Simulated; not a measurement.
# Random alloy of the polar orthorhombic (Pca2_1) HfO2 with Si on Hf sites line, x = 0.1562 (96 atoms): relaxation and levels of theory

Which bonds does the relaxation leave, and how do the Kohn-Sham gap, forces and pressure change with k-mesh and functional?

Calculated with an electronic-structure code: Kohn-Sham DFT, PBE, PAW (set soft_2), plane waves; cutoff 420 eV, k-mesh 2×2×2, fermi-dirac smearing of 0.025 eV.

**The cell**

The cell holds 96 atoms: 27 Hf, 5 Si and 64 O. Its edges and angles: a = 10.425 Å, b = 9.990 Å, c = 10.049 Å, α = 90.0°, β = 90.0°, γ = 90.0°. It derives from HfO2 (polar orthorhombic (Pca2_1) HfO2 with Si on Hf sites) and SiO2, repeated 2×2×2. Polar orthorhombic (Pca2_1) HfO2 with Si on Hf sites: 96 atoms, 5 of 32 Hf sites given to Si at random, cell and internal coordinates interpolated linearly between the end members (Vegard's rule); not relaxed, displaced by a Gaussian of 0.02 Å. Lattice constants are starting values near those of PBE.

Cell and atoms were relaxed with PBE. The walk converged after 23 steps by the program's count, with a largest force component of 0.0233 eV/Å; it began at an r.m.s. force component of 0.89 eV/Å. The edges went from 10.425, 9.990, 10.049 to 11.184, 9.769, 10.173 Å, and the volume from 10.901 to 11.577 Å³ an atom (+6.2 %).

The input of the reference single point:

```yaml
crystal:
  lattice:
    - [11.18397, 0.09584, 0.00662]
    - [0.09184, 9.76873, 0.00336]
    - [0.00638, 0.00338, 10.1731]
  atoms:
    - { symbol: Hf, position: [0.0428, 0.11796, 0.14679] }
    - { symbol: Si, position: [0.454, 0.37692, 0.40062] }
    - { symbol: Hf, position: [0.27977, 0.38288, 0.1505] }
    - { symbol: Hf, position: [0.23679, 0.12288, 0.40112] }
    [... 90 atom lines left out ...]
    - { symbol: O, position: [0.5668, 0.71705, 0.49826] }
    - { symbol: O, position: [0.91167, 0.73601, 0.76604] }
kpoints:
  mp_grid: { grid: [2, 2, 2] }
hamiltonian:
  xc: pbe
scf:
  occupations: { method: fermi_dirac, width: 0.025 }
output:
  forces: true
  stress: true
  populations: true
  dos:
    method: { smearing: { sigma: 0.08 } }
    de: 0.05
    projected: { site_lists: { Hf: [Hf], O: [O], Si: [Si] } }
  eigenvalues: true
  write_density: true
  write_potential: true
  volumetric_format: npy
```

**Bonds after relaxation**

Bonds by pair of elements; cutoffs follow the first minimum of g(r), held within bounds set by covalent radii, and pairs that aren't listed don't count as bonded:

| pair A-B | cutoff (Å) | bonds | mean length (Å) | spread (Å) | shortest (Å) | B about A | A about B |
| --- | --- | --- | --- | --- | --- | --- | --- |
| O-Hf | 2.82 | 170 | 2.14 | 0.146 | 1.96 | 2.66 | 6.30 |
| O-Si | 2.16 | 27 | 1.81 | 0.079 | 1.67 | 0.422 | 5.4 |

How many atoms have how many bonded neighbours:

```csv
element,mean,2,3,4,5,6,7
Hf,6.30,0,0,0,0,19,8
O,3.08,1,57,6,0,0,0
Si,5.4,0,0,1,1,3,0
```

**Levels of theory**

Single points at the relaxed geometry:

| functional | k-mesh | Kohn-Sham gap (eV) | pressure (GPa) | r.m.s. force component (eV/Å) | SCF cycles | time |
| --- | --- | --- | --- | --- | --- | --- |
| PBE | 2×2×2 | 4.215 | -0.01 | 0.006 | 9 | 13 s |
| PBE | 2×3×3 | 4.220 | -0.01 | 0.006 | 9 | 13 s |
| PBE | 1×1×1 | 4.230 | 0.02 | 0.013 | 9 | 3.7 s |
| HSE06 | 1×1×1 | 5.901 | -5.73 | 0.089 | 20 | 50 s |
| r2SCAN | 2×2×2 | 4.748 | -5.75 | 0.059 | 10 | 17 s |
| PBEsol | 2×2×2 | 4.129 | -6.71 | 0.046 | 10 | 10 s |

The gap is that between the highest filled and lowest empty Kohn-Sham level on the run's k-points. Cutoffs: 420 eV for PBE, HSE06 and PBEsol; 500 eV for r2SCAN.

**Findings**

The relaxation changed a cell angle by 1.0°, the edge ratios by 9.5 % and moved atoms by 0.42 Å r.m.s., so the cell may have left the structure that it is named for. The Kohn-Sham gap is 4.21 eV with PBE on the 2×2×2 mesh and 4.22 eV on 2×3×3. On the 1×1×1 mesh HSE06 changes the gap by +1.67 eV against PBE. Carrying that shift over to the 2×3×3 mesh gives 4.22 + 1.67 = 5.89 eV, an estimate that takes the shift to be alike at all k-points. On the reference's mesh the gap changes with r2SCAN by +0.53 eV and PBEsol by -0.09 eV. Against the reference the pressure changes with r2SCAN by -5.7 GPa and PBEsol by -6.7 GPa; a negative change means a smaller volume than PBE would take. The denser mesh moves the energy by -0.0 meV/atom and the pressure by -0.00 GPa.

Limits: All single points share the geometry relaxed with PBE. One random arrangement of the atoms on their sites. Spin–orbit coupling is left out, which matters for the levels of the heavy elements. In some runs the program notes that the exchange threshold is loose for the stress and the SCF threshold is loose for the stress.

Measured cost of this study's runs, whether or not they are used above (Hf27Si5O64, 96 atoms), all on 1 × NVIDIA H100 80GB HBM3 with 6 threads of AMD EPYC 7R13 (Zen 3), shared host:

| run | level | k-mesh | cutoff | wall time |
| --- | --- | --- | --- | --- |
| SCF | PBE | 2×2×2 | 420 eV | 6.4 s |
| cell relaxation | PBE | 2×2×2 | 420 eV | 2.8 min |
| SCF and DOS | PBE | 2×2×2 | 420 eV | 13 s |
| SCF and DOS | PBE | 2×3×3 | 420 eV | 13 s |
| SCF and DOS | PBE | 1×1×1 | 420 eV | 3.7 s |
| SCF and DOS | HSE06 | 1×1×1 | 420 eV | 50 s |
| SCF and DOS | r2SCAN | 2×2×2 | 500 eV | 17 s |
| SCF and DOS | PBEsol | 2×2×2 | 420 eV | 10 s |

[Logs are printed without paths, hosts, clocks, repeated set-up lines and the standing remarks that a program may print on its own settings, such as how far it seeks lower states.]

[Hosts, paths, dates, database ids (printed as entryN), source tags and the programs' standing remarks are cut or masked in the printed files.]
